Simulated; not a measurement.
# CaGeBH (built on the sites of a database entry of CaGaGeH): phonons up a ladder of methods, part 2 of 3

Aim: how much do the phonons of CaGeBH (built on the sites of a database entry of CaGaGeH) hang on the functional and the potentials, and what does each cost?

DFT PBEsol, scalar-relativistic, plane waves, PAW (the session's first sound run).

So far, highest optical mode at the zone centre (no LO-TO term) (cm⁻¹): step 5 (phonons at this level, cutoff 420 eV, k-mesh 9×9×8, PBEsol, PAW) 1942; step 7 (LDA, PAW, cell volume -3.6 %) 1968.

The structure was built from a prototype and need not be the compound's stable phase.

In doubt: the program warns that the response may not be converged on this k-mesh (steps 9, 11, 15), which bears on the force constants and all frequencies.

## Step 8: Relaxation at the next level, cutoff 420 eV, k-mesh 9×9×8 (run 2)

PBE is the common GGA; it tends to give cells a little large. The cell is relaxed at this level first, starting from the base cell; the level goes from PBEsol, PAW to PBE, PAW.

This step: DFT PBE, scalar-relativistic, plane waves, PAW.

input.yaml reads:

```yaml
crystal:
  lattice:
    - [3.6570500959, 2.644e-06, 0.0]
    - [-1.8285273377, 3.1670969639, 0.0]
    - [0.0, 0.0, 4.4953398932]
  atoms:
    - { symbol: Ca, position: [0.3333333333, 0.6666666667, -0.0175008999] }
    - { symbol: B, position: [0.0, 0.0, 0.5951904029] }
    - { symbol: Ge, position: [0.6666666667, 0.3333333333, 0.4618869984] }
    - { symbol: H, position: [0.0, 0.0, 0.8792234987] }
kpoints:
  mp_grid: { grid: [9, 9, 8] }
hamiltonian:
  xc: pbe
scf:
  occupations: { method: fixed }
output:
  forces: true
  stress: true
  eigenvalues: true
relax:
  adjacent_minimum: "off"
  f_tol: 0.001
  max_steps: 60
  cell: { stress_tol: 0.01 }
```

Command:

```
dft run input.yaml --threads 8 --pin off --max-ram 14336MiB --backend cpu --events-out ev --progress --plain --runs-dir out
```

Wall time 12 s (8 threads of Arm Neoverse V2, shared host); peak memory 0.5 GiB.

Step by step:

| step | energy less that of the first step (eV) | largest force component (eV/Å) | pressure (GPa) | volume (Å³) |
| --- | --- | --- | --- | --- |
| 1 | 0.0000 | 0.1526 | 3.14 | 52.07 |
| 2 | -0.0077 | 0.2778 | -1.19 | 55.53 |
| 3 | -0.0204 | 0.0759 | 0.08 | 54.27 |
| 4 | -0.0210 | 0.0554 | 0.08 | 54.20 |
| 5 | -0.0210 | 0.0643 | 0.17 | 54.21 |
| 6 | -0.0212 | 0.0099 | 0.04 | 54.24 |
| 7 | -0.0211 | 0.0013 | 0.00 | 54.28 |
| 8 | -0.0211 | 0.0005 | 0.00 | 54.28 |
| 9* | -0.0226 | 0.0006 | 0.02 | 54.28 |
| 10 | -0.0226 | 0.0013 | 0.00 | 54.30 |
| 11 | -0.0226 | 0.0000 | 0.00 | 54.30 |
| 12* | -0.0226 | 0.0000 | 0.00 | 54.30 |

Relaxation steps marked * repeat the geometry before them on a plane-wave basis chosen anew for their cell, so energy and pressure can jump there. Relaxation step 5 was tried and not accepted.

The run keeps the 6 symmetry operations that it works with, so distortions that break them were not tested.

| conventional cell, symmetrised | before | after | change |
| --- | --- | --- | --- |
| a (Å) | 3.657 | 3.695 | +1.0 % |
| b (Å) | 3.657 | 3.695 | +1.0 % |
| c (Å) | 4.495 | 4.592 | +2.1 % |
| volume (Å³/atom) | 13.02 | 13.57 | +4.3 % |

The atoms that moved most (Å, as changes of fractional coordinates times the final cell):

| atom | dx | dy | dz | length |
| --- | --- | --- | --- | --- |
| H4 | 0.000 | 0.000 | -0.018 | 0.018 |
| B2 | 0.000 | 0.000 | 0.016 | 0.016 |
| Ge3 | 0.000 | 0.000 | 0.006 | 0.006 |

Final coordinates:

```xyz
4
Lattice="3.6951 0.0000 0.0000 -1.8475 3.2000 0.0000 0.0000 0.0000 4.5919" Properties=species:S:1:pos:R:3 pbc="T T T"
Ca    0.0000    2.1334   -0.0842
B     0.0000    0.0000    2.7488
Ge    1.8475    1.0667    2.1267
H     0.0000    0.0000    4.0198
```

The volume is 13.57 Å³/atom, +4.3 % against the base level.

The cell grew by 4.3 % in volume. First to last step the energy falls by 0.023 eV, across changes of basis; the largest move, 0.018 Å, is that of H4.

## Step 9: Phonons at this level, cutoff 420 eV, k-mesh 9×9×8 (run 3)

input.yaml reads:

```yaml
crystal:
  lattice:
    - [3.6950756794, 2.6715e-06, 0.0]
    - [-1.8475401532, 3.2000280715, 0.0]
    - [0.0, 0.0, 4.591906495]
  atoms:
    - { symbol: Ca, position: [0.3333333333, 0.6666666667, -0.0183449016] }
    - { symbol: B, position: [0.0, 0.0, 0.5986096631] }
    - { symbol: Ge, position: [0.6666666667, 0.3333333333, 0.4631338973] }
    - { symbol: H, position: [0.0, 0.0, 0.8754013413] }
kpoints:
  mp_grid: { grid: [9, 9, 8] }
hamiltonian:
  xc: pbe
scf:
  occupations: { method: fixed }
output:
  eigenvalues: true
phonons:
  method: dfpt
  dielectric: true
  rigid_motions: translations
```

The job ended after 44 s (8 threads; peak memory 1.3 GiB).

The highest optical mode at the zone centre (no LO-TO term) is 1957.2 cm⁻¹, +15.3 cm⁻¹ against the base run, at a volume +4.3 % from the base. Acoustic zeros apart, the lowest mode solved is real, 187 cm⁻¹.

The log warns of the k mesh: “the force constants stand on the 9×9×8 k-mesh, whose period is 11.21 times the interband length at k = (0.0000, 0.0000, -0.5000), direct gap 2.308 eV, under 14: take them and everything formed from them as unconverged”.

## Step 10: Relaxation at the next level, cutoff 250 eV, k-mesh 9×9×8

This rung keeps the level and lowers the cutoff, to see what a cheap basis costs in accuracy. The cell is relaxed at this level first, starting from the base cell; the level goes from PBEsol, PAW to PBEsol, PAW, 250 eV, with a cutoff of 250 eV.

This step: DFT PBEsol, scalar-relativistic, plane waves, PAW.

input.yaml reads:

```yaml
crystal:
  lattice:
    - [3.6570500959, 2.644e-06, 0.0]
    - [-1.8285273377, 3.1670969639, 0.0]
    - [0.0, 0.0, 4.4953398932]
  atoms:
    - { symbol: Ca, position: [0.3333333333, 0.6666666667, -0.0175008999] }
    - { symbol: B, position: [0.0, 0.0, 0.5951904029] }
    - { symbol: Ge, position: [0.6666666667, 0.3333333333, 0.4618869984] }
    - { symbol: H, position: [0.0, 0.0, 0.8792234987] }
kpoints:
  mp_grid: { grid: [9, 9, 8] }
hamiltonian:
  xc: pbesol
scf:
  occupations: { method: fixed }
output:
  forces: true
  stress: true
  eigenvalues: true
basis:
  ecutwfc: 250.0
relax:
  adjacent_minimum: "off"
  f_tol: 0.001
  max_steps: 60
  cell: { stress_tol: 0.01 }
```

Run time: 21 s. Hardware: 8 threads; peak memory 0.41 GiB.

Relaxation path (22 of 35):

| step | energy less that of the first step (eV) | largest force component (eV/Å) | pressure (GPa) | volume (Å³) |
| --- | --- | --- | --- | --- |
| 1 | 0.0000 | 0.1726 | 0.03 | 52.07 |
| 3 | -0.0069 | 0.0776 | 0.03 | 52.04 |
| 4 | -0.0109 | 0.0334 | 0.09 | 52.02 |
| 6 | -0.0079 | 0.0021 | 0.01 | 52.03 |
| 7 | -0.0075 | 0.0006 | 0.00 | 52.03 |
| 9 | -0.0076 | 0.0007 | -0.06 | 52.00 |
| 11 | -0.0111 | 0.0003 | 0.00 | 51.98 |
| 12* | 0.0019 | 0.0015 | -0.08 | 51.98 |
| 14 | -0.0045 | 0.0030 | 0.00 | 51.95 |
| 16* | 0.0014 | 0.0017 | -0.05 | 51.95 |
| 17 | -0.0021 | 0.0004 | -0.01 | 51.94 |
| 19 | -0.0018 | 0.0004 | 0.00 | 51.92 |
| 20* | 0.0011 | 0.0005 | -0.02 | 51.92 |
| 22* | 0.0024 | 0.0003 | -0.01 | 51.91 |
| 24* | 0.0008 | 0.0002 | -0.01 | 51.91 |
| 25 | -0.0001 | 0.0003 | 0.01 | 51.90 |
| 27 | 0.0003 | 0.0002 | -0.01 | 51.90 |
| 29 | 0.0023 | 0.0294 | 0.01 | 51.90 |
| 30 | 0.0021 | 0.0000 | 0.00 | 51.90 |
| 32 | 0.0019 | 0.0001 | 0.00 | 51.90 |
| 33* | 0.0019 | 0.0001 | 0.00 | 51.90 |
| 35* | 0.0017 | 0.0001 | 0.00 | 51.90 |

Relaxation steps marked * repeat the geometry before them on a plane-wave basis chosen anew for their cell, so energy and pressure can jump there. Other such steps can lie between the rows shown. Relaxation steps 2, 14, 29 were tried and not accepted.

The run keeps the 6 symmetry operations that it works with, so distortions that break them were not tested.

| conventional cell, symmetrised | before | after | change |
| --- | --- | --- | --- |
| a (Å) | 3.657 | 3.659 | +0.0 % |
| b (Å) | 3.657 | 3.659 | +0.0 % |
| c (Å) | 4.495 | 4.477 | -0.4 % |
| volume (Å³/atom) | 13.02 | 12.97 | -0.3 % |

Final coordinates:

```cif
data_structure
_symmetry_space_group_name_H-M 'P 1'
_symmetry_Int_Tables_number 1
_cell_length_a 3.6585
_cell_length_b 3.6585
_cell_length_c 4.4773
_cell_angle_alpha 90.000
_cell_angle_beta 90.000
_cell_angle_gamma 120.000
_cell_volume 51.90
loop_
_atom_site_label
_atom_site_type_symbol
_atom_site_fract_x
_atom_site_fract_y
_atom_site_fract_z
_atom_site_occupancy
Ca1 Ca 0.33333 0.66667 0.98351 1
B2 B 0.00000 0.00000 0.59319 1
Ge3 Ge 0.66667 0.33333 0.46115 1
H4 H 0.00000 0.00000 0.88095 1
```

The volume is 12.97 Å³/atom, -0.3 % against the base level.

The cell shrank by 0.3 % in volume. The energy rose by 0.002 eV over the steps, and the largest move was 0.01 Å (B2).

## Step 11: Phonons at this level, cutoff 250 eV, k-mesh 9×9×8

input.yaml reads:

```yaml
crystal:
  lattice:
    - [3.65851289, 2.645e-06, 0.0]
    - [-1.8292587357, 3.1683637803, 0.0]
    - [0.0, 0.0, 4.4772863447]
  atoms:
    - { symbol: Ca, position: [0.3333333333, 0.6666666667, -0.0164863957] }
    - { symbol: B, position: [0.0, 0.0, 0.5931915942] }
    - { symbol: Ge, position: [0.6666666667, 0.3333333333, 0.4611485645] }
    - { symbol: H, position: [0.0, 0.0, 0.8809462371] }
kpoints:
  mp_grid: { grid: [9, 9, 8] }
hamiltonian:
  xc: pbesol
scf:
  occupations: { method: fixed }
output:
  eigenvalues: true
basis:
  ecutwfc: 250.0
phonons:
  method: dfpt
  dielectric: true
  rigid_motions: translations
```

Wall time 61 s (8 threads); peak memory 1.5 GiB.

The highest optical mode at the zone centre (no LO-TO term) is 1910.8 cm⁻¹, -31.1 cm⁻¹ against the base run, at a volume -0.3 % from the base. Acoustic zeros apart, the lowest mode solved is real, 204 cm⁻¹.

The log warns of the k mesh: “the force constants stand on the 9×9×8 k-mesh, whose period is 11.26 times the interband length at k = (0.0000, 0.0000, -0.5000), direct gap 2.071 eV, under 14: take them and everything formed from them as unconverged”.

## Step 12: Relaxation at the next level, cutoff 500 eV, k-mesh 9×9×8

The meta-GGA r2SCAN uses the kinetic energy density and often gives cells nearer experiment than a GGA. The rVV10 kernel adds long-range dispersion to the meta-GGA, which matters where layers or molecules are weakly bound. The cell is relaxed at this level first, starting from the base cell; the level goes from PBEsol, PAW to r2SCAN+rVV10, PAW, with a cutoff of 500 eV. More than one thing changes, so a shift can't be laid on one alone.

This step: DFT r2SCAN+rVV10, scalar-relativistic, plane waves, PAW.

input.yaml reads:

```yaml
crystal:
  lattice:
    - [3.6570500959, 2.644e-06, 0.0]
    - [-1.8285273377, 3.1670969639, 0.0]
    - [0.0, 0.0, 4.4953398932]
  atoms:
    - { symbol: Ca, position: [0.3333333333, 0.6666666667, -0.0175008999] }
    - { symbol: B, position: [0.0, 0.0, 0.5951904029] }
    - { symbol: Ge, position: [0.6666666667, 0.3333333333, 0.4618869984] }
    - { symbol: H, position: [0.0, 0.0, 0.8792234987] }
kpoints:
  mp_grid: { grid: [9, 9, 8] }
hamiltonian:
  xc: r2scan
  dispersion: rvv10
scf:
  occupations: { method: fixed }
output:
  forces: true
  stress: true
  eigenvalues: true
  write_density: true
  write_potential: true
  elf: true
  volumetric_format: npy
relax:
  adjacent_minimum: "off"
  f_tol: 0.001
  max_steps: 60
  cell: { stress_tol: 0.01 }
```

It took 21 s on 8 threads; peak memory 0.71 GiB; 2.5 min of CPU time.

Step by step:

| step | energy less that of the first step (eV) | largest force component (eV/Å) | pressure (GPa) | volume (Å³) |
| --- | --- | --- | --- | --- |
| 1 | 0.0000 | 0.1872 | 1.30 | 52.07 |
| 2 | -0.0018 | 0.0992 | -0.86 | 53.63 |
| 3 | -0.0055 | 0.0822 | -0.03 | 52.98 |
| 4 | -0.0056 | 0.0628 | 0.08 | 52.97 |
| 5 | -0.0057 | 0.0138 | -0.01 | 52.99 |
| 6 | -0.0057 | 0.0045 | 0.00 | 52.98 |
| 7 | -0.0058 | 0.0004 | 0.00 | 52.98 |
| 8* | -0.0060 | 0.0004 | 0.00 | 52.98 |

Relaxation steps marked * repeat the geometry before them on a plane-wave basis chosen anew for their cell, so energy and pressure can jump there.

The run keeps the 6 symmetry operations that it works with, so distortions that break them were not tested.

| conventional cell, symmetrised | before | after | change |
| --- | --- | --- | --- |
| a (Å) | 3.657 | 3.672 | +0.4 % |
| b (Å) | 3.657 | 3.672 | +0.4 % |
| c (Å) | 4.495 | 4.537 | +0.9 % |
| volume (Å³/atom) | 13.02 | 13.24 | +1.8 % |

The atoms that moved most (Å, as changes of fractional coordinates times the final cell):

| atom | dx | dy | dz | length |
| --- | --- | --- | --- | --- |
| H4 | 0.000 | 0.000 | -0.019 | 0.019 |
| Ca1 | 0.000 | 0.000 | 0.011 | 0.011 |
| B2 | 0.000 | 0.000 | 0.005 | 0.005 |

Final coordinates:

```cif
data_structure
_symmetry_space_group_name_H-M 'P 1'
_symmetry_Int_Tables_number 1
_cell_length_a 3.6721
_cell_length_b 3.6721
_cell_length_c 4.5369
_cell_angle_alpha 90.000
_cell_angle_beta 90.000
_cell_angle_gamma 120.000
_cell_volume 52.98
loop_
_atom_site_label
_atom_site_type_symbol
_atom_site_fract_x
_atom_site_fract_y
_atom_site_fract_z
_atom_site_occupancy
Ca1 Ca 0.33333 0.66667 0.98490 1
B2 B 0.00000 0.00000 0.59639 1
Ge3 Ge 0.66667 0.33333 0.46238 1
H4 H 0.00000 0.00000 0.87512 1
```

The volume is 13.24 Å³/atom, +1.8 % against the base level.

The cell grew by 1.8 % in volume. From the first step to the last the energy fell by 0.006 eV, across changes of basis, and the largest move was 0.019 Å (H4).

## Step 13: Phonons at this level, cutoff 500 eV, k-mesh 9×9×8

Phonons at this level's own cell. They come from finite displacements.

input.yaml, the sections that differ from step 12:

```yaml
crystal:
  lattice:
    - [3.6720602873, 2.6548e-06, 0.0]
    - [-1.8360324428, 3.1800961656, 0.0]
    - [0.0, 0.0, 4.5368798079]
  atoms:
    - { symbol: Ca, position: [0.3333333333, 0.6666666667, -0.0150954136] }
    - { symbol: B, position: [0.0, 0.0, 0.596392944] }
    - { symbol: Ge, position: [0.6666666667, 0.3333333333, 0.4623779962] }
    - { symbol: H, position: [0.0, 0.0, 0.8751244734] }
output:
  eigenvalues: true
phonons:
  method: fd
  supercell: [1, 1, 1]
# kpoints, hamiltonian, scf: as in step 12
# relax: removed
```

Run time: 39 s. Hardware: 8 threads; peak memory 0.93 GiB; 4.9 min of CPU time.

The highest optical mode at the zone centre (no LO-TO term) is 1997.2 cm⁻¹, +55.3 cm⁻¹ against the base run, at a volume +1.8 % from the base. Acoustic zeros apart, the lowest mode solved is real, 200 cm⁻¹.

## Step 14: Relaxation at the next level, cutoff 500 eV, k-mesh 9×9×8 (run 2)

The meta-GGA r2SCAN uses the kinetic energy density and often gives cells nearer experiment than a GGA. The cell is relaxed at this level first, starting from the base cell; the level goes from PBEsol, PAW to r2SCAN, PAW, with a cutoff of 500 eV.

This step: DFT r2SCAN, scalar-relativistic, plane waves, PAW.

input.yaml reads:

```yaml
crystal:
  lattice:
    - [3.6570500959, 2.644e-06, 0.0]
    - [-1.8285273377, 3.1670969639, 0.0]
    - [0.0, 0.0, 4.4953398932]
  atoms:
    - { symbol: Ca, position: [0.3333333333, 0.6666666667, -0.0175008999] }
    - { symbol: B, position: [0.0, 0.0, 0.5951904029] }
    - { symbol: Ge, position: [0.6666666667, 0.3333333333, 0.4618869984] }
    - { symbol: H, position: [0.0, 0.0, 0.8792234987] }
kpoints:
  mp_grid: { grid: [9, 9, 8] }
hamiltonian:
  xc: r2scan
scf:
  occupations: { method: fixed }
output:
  forces: true
  stress: true
  eigenvalues: true
relax:
  adjacent_minimum: "off"
  f_tol: 0.001
  max_steps: 60
  cell: { stress_tol: 0.01 }
```

It took 18 s on 8 threads; peak memory 0.62 GiB; 2.1 min of CPU time.

The volume is 13.38 Å³/atom, +2.8 % against the base level.

## Step 15: Phonons at this level, cutoff 500 eV, k-mesh 9×9×8 (run 2)

input.yaml reads:

```yaml
crystal:
  lattice:
    - [3.6792476503, 2.66e-06, 0.0]
    - [-1.8396261288, 3.1863206019, 0.0]
    - [0.0, 0.0, 4.5649385203]
  atoms:
    - { symbol: Ca, position: [0.3333333333, 0.6666666667, -0.0156311128] }
    - { symbol: B, position: [0.0, 0.0, 0.5971981255] }
    - { symbol: Ge, position: [0.6666666667, 0.3333333333, 0.4632076374] }
    - { symbol: H, position: [0.0, 0.0, 0.87402535] }
kpoints:
  mp_grid: { grid: [9, 9, 8] }
hamiltonian:
  xc: r2scan
scf:
  occupations: { method: fixed }
output:
  eigenvalues: true
phonons:
  method: dfpt
  dielectric: true
  rigid_motions: translations
```

Wall time 2.6 min (8 threads); peak memory 2.3 GiB; 20 min of CPU time.

Without the LO-TO term. Patterns of degenerate modes are one choice out of their space. Modes at Γ, with each element's share of the kinetic energy:

| mode | frequency (cm⁻¹) | symmetry | Ca % | B % | Ge % | H % |
| --- | --- | --- | --- | --- | --- | --- |
| 1 | 0.0 | acoustic | 32 | 9 | 58 | 1 |
| 2 | 0.0 | acoustic | 32 | 9 | 58 | 1 |
| 3 | 0.0 | acoustic | 32 | 9 | 58 | 1 |
| 4 | 195.5 | E | 66 | 1 | 32 | 0 |
| 5 | 195.5 | E | 66 | 1 | 32 | 0 |
| 6 | 213.7 | A1 | 68 | 5 | 27 | 0 |
| 7 | 423.2 | A1 | 0 | 80 | 15 | 6 |
| 8 | 527.7 | E | 1 | 89 | 9 | 1 |
| 9 | 527.7 | E | 1 | 89 | 9 | 1 |
| 10 | 1134.0 | E | 1 | 1 | 0 | 98 |
| 11 | 1134.0 | E | 1 | 1 | 0 | 98 |
| 12 | 1999.7 | A1 | 0 | 7 | 0 | 93 |

The highest optical mode at the zone centre (no LO-TO term) is 1999.7 cm⁻¹, +57.8 cm⁻¹ against the base run, at a volume +2.8 % from the base. Acoustic zeros apart, the lowest mode solved is real, 195 cm⁻¹.

The log warns of the k mesh: “the force constants stand on the 9×9×8 k-mesh, whose period is 11.51 times the interband length at k = (0.0000, 0.0000, -0.5000), direct gap 2.530 eV, under 14: take them and everything formed from them as unconverged”.

[end of part 2 of 3]

[Logs are printed without paths, hosts, clocks, repeated set-up lines and the standing remarks that a program may print on its own settings, such as how far it seeks lower states.]

[Hosts, paths, dates, database ids (printed as entryN), source tags and the programs' standing remarks are cut or masked in the printed files.]
